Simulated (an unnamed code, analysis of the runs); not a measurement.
# linear La chain: one bond drawn out, part 2 of 2

Aim: how does the conductance of a linear La chain fall as one bond is opened?

unnamed code; DFT PBE, plane waves, PAW; relaxation of a chain's period (the session's first sound run).

So far, conductance of the junction (G₀): step 4 (transmission, stretch of the bond -0.2 Å) 3.86; step 5 (stretch of the bond 0.3 Å) 3.73; step 7 (stretch of the bond 0.7 Å) 2.85; step 8 (stretch of the bond 1.2 Å) 1.83.

## (9) Transmission between the leads, stretch of the bond 1.8 Å

The bond is now opened by 1.8 Å, the other bonds kept.

The cell differs from the one that the last finished run ended in (c 36.940 → 37.540 Å).

input.yaml reads:

```yaml
crystal:
  lattice:
    - [7.5, 0.0, 0.0]
    - [0.0, 7.5, 0.0]
    - [0.0, 0.0, 37.5395229029]
  atoms:
    - { symbol: La, position: [0.5, 0.5, 0.0] }
    - { symbol: La, position: [0.5, 0.5, 0.079337545] }
    - { symbol: La, position: [0.5, 0.5, 0.158675089] }
    - { symbol: La, position: [0.5, 0.5, 0.238012634] }
    - { symbol: La, position: [0.5, 0.5, 0.317350179] }
    - { symbol: La, position: [0.5, 0.5, 0.396687723] }
    - { symbol: La, position: [0.5, 0.5, 0.523974732] }
    - { symbol: La, position: [0.5, 0.5, 0.603312277] }
    - { symbol: La, position: [0.5, 0.5, 0.682649821] }
    - { symbol: La, position: [0.5, 0.5, 0.761987366] }
    - { symbol: La, position: [0.5, 0.5, 0.841324911] }
    - { symbol: La, position: [0.5, 0.5, 0.920662455] }
kpoints:
  mp_grid: { grid: [1, 1, 4] }
scf:
  occupations: { method: fermi_dirac, width: 0.05 }
hamiltonian:
  xc: pbe
output:
  transmission:
    e_range: [-2, 2]
    de: 0.035
    kmesh: [1, 1]
    reduced_basis: true
    leads: [[11, 0]]
  dos: { projected: true, e_range: [-4, 3] }
  write_potential: true
  write_density: true
  volumetric_format: npy
  elf: true
```

The run is started by

```console
$ dft run input.yaml --threads 4 --pin off --max-ram 8192MiB --backend cpu --events-out ev --progress --plain --runs-dir out
```

Elapsed: 96 s, on 4 threads of Arm Neoverse V2, shared host; peak memory 3.6 GiB.

Transmission, one spin against energy, zero at the Fermi level:

```tsv
energy (eV)	transmission, one spin
-2.00	0
-1.90	0
-1.79	0
-1.69	0
-1.58	0
-1.48	0
-1.37	0
-1.23	0
-1.12	0
-1.02	0.663
-0.92	0.859
-0.81	0.947
-0.70	1.01
-0.60	1.03
-0.49	1.05
-0.39	1.09
-0.28	1.16
-0.18	1.21
-0.07	1.23
-0.01	1.24
0.07	1.25
0.17	1.25
0.28	1.23
0.38	1.56
0.48	1.47
0.59	1.50
0.69	2.47
0.73	3.47
0.80	1.63
0.91	0.931
0.94	1.33
1.01	0.473
1.11	0.358
1.22	0.348
1.36	0.401
1.47	0.512
1.57	0.906
1.68	0.942
1.75	1.11
1.78	0.809
1.89	0.694
1.99	0.672
```

The conductance is 1.24 G₀, with 4 channels a spin open in the lead. The conductance is 0.68 times that of the last run that gave one. The lead's Hamiltonian steps by 20.2 meV, which the program lets pass, though it counts in the error estimate.

## (10) Conductance and thermopower from T(E)

This step: Landauer integrals over the computed T(E), interpolated linearly between its energies (analysis of the runs above).

This step gave:

* conductance at 300 K, interpolated from T(E): 1.244 G₀
* thermopower at 300 K: -0.6442 μV/K
* Lorenz number over L0: 0.9965

T(E) held rigid; rough near sharp steps of T(E). Conductance at 300 K against shift of the leads' level:

shift of the leads' level (eV), log10 conductance at 300 K (G₀) and a bar from the least value:
```
    -1.15       -2.0 
    -1.05       -0.6 ##################
    -0.95       -0.1 ########################
    -0.85        0.0 #########################
    -0.75        0.0 #########################
    -0.65        0.0 #########################
    -0.55        0.0 ##########################
    -0.45        0.0 ##########################
    -0.40        0.0 ##########################
    -0.30        0.1 ##########################
    -0.20        0.1 ##########################
    -0.10        0.1 ##########################
     0.00        0.1 ###########################
     0.10        0.1 ###########################
     0.20        0.1 ###########################
     0.30        0.1 ###########################
     0.40        0.2 ############################
     0.50        0.2 ############################
     0.60        0.2 ############################
     0.70        0.4 ##############################
     0.80        0.2 ###########################
     0.90       -0.1 ########################
     0.95        0.0 #########################
     1.05       -0.3 #####################
     1.15       -0.4 ####################
     1.25       -0.4 ####################
     1.35       -0.4 ####################
     1.45       -0.3 ######################
     1.55       -0.1 ########################
     1.65        0.0 #########################
```

T(E) held rigid; rough near sharp steps of T(E). Table of thermopower at 300 K by shift of the leads' level:

shift of the leads' level (eV), thermopower at 300 K (μV/K) and a bar from the least value:
```
    -1.15       -456 
    -1.00        -62 #######################
    -0.90        -10 ##########################
    -0.75         -4 ###########################
    -0.60         -1 ###########################
    -0.50         -2 ###########################
    -0.35         -4 ###########################
    -0.20         -3 ###########################
    -0.10         -1 ###########################
     0.05          0 ###########################
     0.20          0 ###########################
     0.30        -10 ##########################
     0.45          1 ###########################
     0.60        -19 ##########################
     0.70         -8 ##########################
     0.85         52 ##############################
     1.00         53 ##############################
     1.10         17 ############################
     1.25         -5 ###########################
     1.40        -18 ##########################
     1.50        -33 #########################
     1.65         -1 ###########################
```

The two levels move by half the bias each and T(E) is held rigid. Table of current from the zero-bias T(E) by bias:

```tsv
bias (V)	current from the zero-bias T(E) (μA)
0.000	0
0.100	9.64
0.200	19.3
0.300	28.8
0.400	38.3
0.500	47.8
0.600	57.2
0.700	66.8
0.800	76.8
0.900	86.8
1.000	96.7
1.100	106
1.200	117
1.300	128
1.400	140
1.500	153
1.600	163
1.700	171
1.800	178
1.900	184
2.000	190
```

The thermopower is -0.644 μV/K. The Lorenz ratio is 1.00, where the Wiedemann-Franz law gives 1. Moving the level by up to 0.1 eV either way gives -1.3 to 0.056 μV/K.

## (11) The open system, stretch of the bond 2.5 Å

This step: DFT PBE, plane waves, PAW; transmission of a junction in a chain (unnamed code).

The bond is now opened by 2.5 Å, the other bonds kept.

The cell differs from the one that the last finished run ended in (c 37.540 → 38.240 Å).

input.yaml reads:

```yaml
crystal:
  lattice:
    - [7.5, 0.0, 0.0]
    - [0.0, 7.5, 0.0]
    - [0.0, 0.0, 38.2395229029]
  atoms:
    - { symbol: La, position: [0.5, 0.5, 0.0] }
    - { symbol: La, position: [0.5, 0.5, 0.077885218] }
    - { symbol: La, position: [0.5, 0.5, 0.155770436] }
    - { symbol: La, position: [0.5, 0.5, 0.233655654] }
    - { symbol: La, position: [0.5, 0.5, 0.311540872] }
    - { symbol: La, position: [0.5, 0.5, 0.38942609] }
    - { symbol: La, position: [0.5, 0.5, 0.532688692] }
    - { symbol: La, position: [0.5, 0.5, 0.61057391] }
    - { symbol: La, position: [0.5, 0.5, 0.688459128] }
    - { symbol: La, position: [0.5, 0.5, 0.766344346] }
    - { symbol: La, position: [0.5, 0.5, 0.844229564] }
    - { symbol: La, position: [0.5, 0.5, 0.922114782] }
kpoints:
  mp_grid: { grid: [1, 1, 4] }
scf:
  occupations: { method: fermi_dirac, width: 0.05 }
hamiltonian:
  xc: pbe
output:
  transmission:
    e_range: [-2, 2]
    de: 0.035
    kmesh: [1, 1]
    reduced_basis: true
    leads: [[11, 0]]
  dos: { projected: true, e_range: [-4, 3] }
  write_potential: true
  write_density: true
  volumetric_format: npy
```

It took 1.8 min on 4 threads; peak memory 3.7 GiB; 6.5 min of CPU time.

The conductance is 0.891 G₀, with 4 channels a spin open in the lead. The conductance is 0.72 times that of the last run that gave one. The lead's Hamiltonian steps by 18.9 meV, which the program lets pass, though it counts in the error estimate.

## (12) The open system, stretch of the bond 3.3 Å

The bond is now opened by 3.3 Å, the other bonds kept.

The cell differs from the one that the last finished run ended in (c 38.240 → 39.040 Å).

input.yaml, the sections that differ from step 11:

```yaml
crystal:
  lattice:
    - [7.5, 0.0, 0.0]
    - [0.0, 7.5, 0.0]
    - [0.0, 0.0, 39.0395229029]
  atoms:
    - { symbol: La, position: [0.5, 0.5, 0.0] }
    - { symbol: La, position: [0.5, 0.5, 0.07628919] }
    - { symbol: La, position: [0.5, 0.5, 0.15257838] }
    - { symbol: La, position: [0.5, 0.5, 0.22886757] }
    - { symbol: La, position: [0.5, 0.5, 0.305156759] }
    - { symbol: La, position: [0.5, 0.5, 0.381445949] }
    - { symbol: La, position: [0.5, 0.5, 0.542264861] }
    - { symbol: La, position: [0.5, 0.5, 0.618554051] }
    - { symbol: La, position: [0.5, 0.5, 0.694843241] }
    - { symbol: La, position: [0.5, 0.5, 0.77113243] }
    - { symbol: La, position: [0.5, 0.5, 0.84742162] }
    - { symbol: La, position: [0.5, 0.5, 0.92371081] }
# kpoints, scf, hamiltonian, output: as in step 11
```

Run time: 97 s. Hardware: 4 threads; peak memory 3.9 GiB.

Table of transmission, one spin by energy, zero at the Fermi level:

```tsv
energy (eV)	transmission, one spin
-2.000	0
-1.790	0
-1.615	0
-1.405	0
-1.195	0
-0.985	0.0485
-0.810	0.354
-0.600	0.501
-0.390	0.582
-0.215	0.522
-0.005	0.478
0.205	0.611
0.415	0.790
0.590	0.837
0.695	2.01
0.800	0.979
0.835	1.01
1.010	0.923
1.185	0.958
1.395	0.818
1.605	0.355
1.815	0.343
```

The conductance is 0.485 G₀, with 4 channels a spin open in the lead. The conductance is 0.54 times that of the last run that gave one. The lead's Hamiltonian steps by 16.9 meV, which the program lets pass, though it counts in the error estimate.

## (13) Transmission, stretch of the bond 4.2 Å

The bond is now opened by 4.2 Å, the other bonds kept.

The cell differs from the one that the last finished run ended in (c 39.040 → 39.940 Å).

input.yaml, the sections that differ from step 12:

```yaml
crystal:
  lattice:
    - [7.5, 0.0, 0.0]
    - [0.0, 7.5, 0.0]
    - [0.0, 0.0, 39.9395229029]
  atoms:
    - { symbol: La, position: [0.5, 0.5, 0.0] }
    - { symbol: La, position: [0.5, 0.5, 0.074570084] }
    - { symbol: La, position: [0.5, 0.5, 0.149140168] }
    - { symbol: La, position: [0.5, 0.5, 0.223710252] }
    - { symbol: La, position: [0.5, 0.5, 0.298280336] }
    - { symbol: La, position: [0.5, 0.5, 0.37285042] }
    - { symbol: La, position: [0.5, 0.5, 0.552579496] }
    - { symbol: La, position: [0.5, 0.5, 0.62714958] }
    - { symbol: La, position: [0.5, 0.5, 0.701719664] }
    - { symbol: La, position: [0.5, 0.5, 0.776289748] }
    - { symbol: La, position: [0.5, 0.5, 0.850859832] }
    - { symbol: La, position: [0.5, 0.5, 0.925429916] }
# kpoints, scf, hamiltonian, output: as in step 12
```

It took 96 s on 4 threads; peak memory 3.9 GiB; 5.8 min of CPU time.

The transmission, one spin by energy, zero at the Fermi level:

```tsv
energy (eV)	transmission, one spin
-2.00	0
-1.90	0
-1.79	0
-1.69	0
-1.58	0
-1.48	0
-1.37	0
-1.23	0
-1.12	0
-1.02	7.7e-4
-0.92	0.0332
-0.81	0.0818
-0.70	0.123
-0.60	0.148
-0.49	0.171
-0.39	0.189
-0.28	0.185
-0.18	0.161
-0.07	0.150
-0.01	0.156
0.07	0.172
0.17	0.211
0.28	0.264
0.38	0.326
0.48	0.369
0.52	0.375
0.59	0.367
0.69	0.676
0.73	0.993
0.80	0.761
0.91	0.613
1.01	0.469
1.08	0.655
1.11	0.637
1.22	0.537
1.36	0.456
1.47	0.316
1.57	0.191
1.68	0.174
1.78	0.208
1.89	0.278
1.99	0.396
```

The conductance is 0.159 G₀, with 4 channels a spin open in the lead. The conductance is 0.33 times that of the last run that gave one. The lead's Hamiltonian steps by 15.8 meV, which the program lets pass, though it counts in the error estimate.

## (14) The series together

Times are for 4 threads of Arm Neoverse V2, shared host. Results by setting:

```tsv
no.	stretch of the bond (Å)	conductance at 300 K (G₀)	time	memory (GiB)
1	-0.2	3.863	91 s	3.4
2	0.3	3.727	80 s	3.5
3	0.7	2.851	89 s	3.5
4	1.2	1.830	84 s	3.6
5	1.8	1.245	96 s	3.6
6	2.5	0.8907	1.8 min	3.7
7	3.3	0.4846	97 s	3.9
8	4.2	0.1588	96 s	3.9
```

The runs together. Table of transmission by energy, zero at the Fermi level:

```tsv
energy (eV)	-0.2	0.3	1.2	1.8	3.3	4.2
-2.000	0	0	0	0	0	0
-1.790	0	0	0	0	0	0
-1.615	0	0	0	0	0	0
-1.405	0	0	0	0	0	0
-1.195	0	0	0	0	0	0
-0.985	0.710	0.612	0.337	0.786	0.0485	0.00832
-0.810	2.43	1.96	0.817	0.947	0.354	0.0818
-0.670	2.71	2.39	1.04	1.02	0.473	0.134
-0.600	2.62	2.46	1.07	1.03	0.501	0.148
-0.390	3.72	3.40	1.29	1.09	0.582	0.189
-0.215	3.82	3.63	1.62	1.20	0.522	0.169
-0.005	3.86	3.73	1.84	1.24	0.478	0.156
0.205	3.87	3.71	1.77	1.24	0.611	0.228
0.415	4.78	4.63	2.30	1.53	0.790	0.343
0.590	4.86	4.72	2.37	1.50	0.837	0.367
0.730	5.77	5.67	3.96	3.47	0.247	0.993
0.765	5.80	5.67	3.51	1.34	0.837	0.853
0.800	5.82	5.64	2.42	1.63	0.979	0.761
0.835	5.83	5.55	1.04	0.779	1.01	0.702
0.940	5.62	3.96	1.67	1.33	0.974	0.575
1.010	3.03	2.76	0.333	0.473	0.923	0.469
1.185	0.983	0.989	0.00156	0.343	0.958	0.571
1.395	0.973	0.996	1.8e-4	0.419	0.818	0.426
1.605	0.937	0.986	0.222	0.990	0.355	0.177
1.745	1.06	2.82	1.74	1.11	0.323	0.193
1.815	1.21	2.55	1.10	0.744	0.343	0.227
```

## (15) Fit

This step: exponential fit of the tunnelling conductance (analysis of the runs above).

A straight line through the logarithm tests for exponential decay.

The conductance of the junction by stretch of one bond:

```tsv
stretch of one bond (Å)	conductance of the junction (G₀)
1.800	1.24
2.500	0.891
3.300	0.485
4.200	0.159
```

Least-squares line through the logarithm of the conductance of the junction (ln values against stretch of one bond). The fit:

```tsv
slope	intercept	r.m.s. residual	points
-0.8577	1.915	0.1548	4
```

By hand, from the two widest gaps: β = ln(0.485 / 0.159) / 0.9 Å = 1.24 per Å. With G ∝ exp(−2κd), κ = 0.620 Å⁻¹, and a flat barrier of ħ²κ²/2m = 3.81 eV·Å² × κ² = 1.46 eV would give it.

## (16) The same system on other settings: output.transmission.reduced_basis = false

This step: DFT PBE, plane waves, PAW; transmission of a junction in a chain; changed: output.transmission.reduced_basis = false (unnamed code).

The atoms of the transmission run (1.2 Å) are kept and the input is varied, to see whether the result depends on it.

input.yaml reads:

```yaml
crystal:
  lattice:
    - [7.5, 0.0, 0.0]
    - [0.0, 7.5, 0.0]
    - [0.0, 0.0, 36.9395229029]
  atoms:
    - { symbol: La, position: [0.5, 0.5, 0.0] }
    - { symbol: La, position: [0.5, 0.5, 0.080626206] }
    - { symbol: La, position: [0.5, 0.5, 0.161252412] }
    - { symbol: La, position: [0.5, 0.5, 0.241878617] }
    - { symbol: La, position: [0.5, 0.5, 0.322504823] }
    - { symbol: La, position: [0.5, 0.5, 0.403131029] }
    - { symbol: La, position: [0.5, 0.5, 0.516242765] }
    - { symbol: La, position: [0.5, 0.5, 0.596868971] }
    - { symbol: La, position: [0.5, 0.5, 0.677495177] }
    - { symbol: La, position: [0.5, 0.5, 0.758121383] }
    - { symbol: La, position: [0.5, 0.5, 0.838747588] }
    - { symbol: La, position: [0.5, 0.5, 0.919373794] }
kpoints:
  mp_grid: { grid: [1, 1, 4] }
scf:
  occupations: { method: fermi_dirac, width: 0.05 }
hamiltonian:
  xc: pbe
output:
  transmission:
    e_range: [-2, 2]
    de: 0.035
    kmesh: [1, 1]
    reduced_basis: false
    leads: [[11, 0]]
  dos: { projected: true, e_range: [-4, 3] }
  write_potential: true
  write_density: true
  volumetric_format: npy
```

Wall time 5.6 min (4 threads); peak memory 3.6 GiB; 22 min of CPU time.

This step gave:

```yaml
energy_at_zero_smearing: -74975.4913 eV
transmission_at_the_energy_nearest_the_fermi_level_one_spin: 1.836
step_of_the_lead_s_hamiltonian: 18.6 meV
conductance_of_the_junction: 1.830 G₀
```

Transmission, one spin against energy, zero at the Fermi level:

```tsv
energy (eV)	transmission, one spin
-2.000	0
-1.895	0
-1.790	0
-1.685	0
-1.615	0
-1.510	0
-1.405	0
-1.300	0
-1.195	0
-1.090	0
-0.985	0.337
-0.915	0.561
-0.810	0.817
-0.705	1.01
-0.600	1.07
-0.495	1.13
-0.390	1.29
-0.285	1.49
-0.215	1.62
-0.110	1.77
-0.005	1.84
0.100	1.83
0.205	1.77
0.310	1.75
0.415	2.30
0.485	2.24
0.590	2.37
0.695	3.27
0.730	3.96
0.800	2.42
0.905	1.37
0.940	1.67
1.010	0.333
1.115	0.0670
1.185	0.00157
1.290	0.00343
1.395	1.8e-4
1.500	0.0135
1.605	0.222
1.710	0.890
1.745	1.74
1.815	1.10
1.885	1.02
```

It took 5.6 min against 84 s for the run it varies, and the conductance is 1.83 G₀ against 1.83 G₀.

The transmission at the energy nearest the Fermi level, one spin, channels at the energy nearest the Fermi level, one spin, step of the lead's Hamiltonian and conductance of the lead as this run defines it stay within 0.2 % plus 0.001 of the run it varies.

## (17) The same system on other settings: output.transmission.reduced_basis = false

input.yaml is that of step 16.

It took 5.6 min on 4 threads; peak memory 3.6 GiB; 22 min of CPU time.

Transmission, one spin against energy, zero at the Fermi level:

```tsv
energy (eV)	transmission, one spin
-2.00	0
-1.90	0
-1.79	0
-1.69	0
-1.58	0
-1.48	0
-1.37	0
-1.23	0
-1.12	0
-1.02	0.142
-0.92	0.561
-0.81	0.817
-0.70	1.01
-0.60	1.07
-0.49	1.13
-0.39	1.29
-0.28	1.49
-0.18	1.68
-0.07	1.80
-0.01	1.84
0.07	1.84
0.17	1.79
0.28	1.73
0.38	2.34
0.48	2.24
0.59	2.37
0.69	3.27
0.73	3.96
0.80	2.42
0.91	1.37
0.94	1.67
1.01	0.333
1.11	0.0670
1.22	0.00194
1.36	1.4e-4
1.47	0.00243
1.57	0.106
1.68	0.628
1.75	1.74
1.78	1.27
1.89	1.02
1.99	0.939
```

It took 5.6 min against 84 s for the run it varies, and the conductance is 1.83 G₀ against 1.83 G₀.

The transmission at the energy nearest the Fermi level, one spin, channels at the energy nearest the Fermi level, one spin, step of the lead's Hamiltonian and conductance of the lead as this run defines it stay within 0.2 % plus 0.001 of the run it varies.

## (18) Outcome

```json
{
 "conductance, bond stretched by -0.2 Å": "3.86 G₀",
 "conductance, bond stretched by 0.3 Å": "3.73 G₀",
 "conductance, bond stretched by 0.7 Å": "2.85 G₀",
 "conductance, bond stretched by 1.2 Å": "1.83 G₀",
 "conductance, bond stretched by 1.8 Å": "1.24 G₀",
 "conductance, bond stretched by 2.5 Å": "0.891 G₀",
 "conductance, bond stretched by 3.3 Å": "0.485 G₀",
 "conductance, bond stretched by 4.2 Å": "0.159 G₀",
 "mean slope of −ln G over the 4 widest gaps": "0.86 per Å, one decade in 2.68 Å"
}
```

What this shows: The conductance falls from 3.86 G₀ to 0.159 G₀ as the bond goes from -0.2 to 4.2 Å of stretch. The fit over the 4 widest gaps begins near contact or bends, so its slope of 0.86 per Å is a mean and no vacuum decay constant. The other bonds were kept at the relaxed length, so the jump to contact of a real chain is absent. Transport is coherent and elastic here: the atoms are frozen, so scattering by vibrations plays no part. Spin-orbit coupling is left out, which matters for the bands of heavy atoms. The lead's cell of one atom keeps the chain straight and evenly spaced; a zigzag or dimerised form may lie lower.

[Logs are printed without paths, hosts, clocks, repeated set-up lines and the standing remarks that a program may print on its own settings, such as how far it seeks lower states.]

[Hosts, paths, dates, database ids (printed as entryN), source tags and the programs' standing remarks are cut or masked in the printed files.]
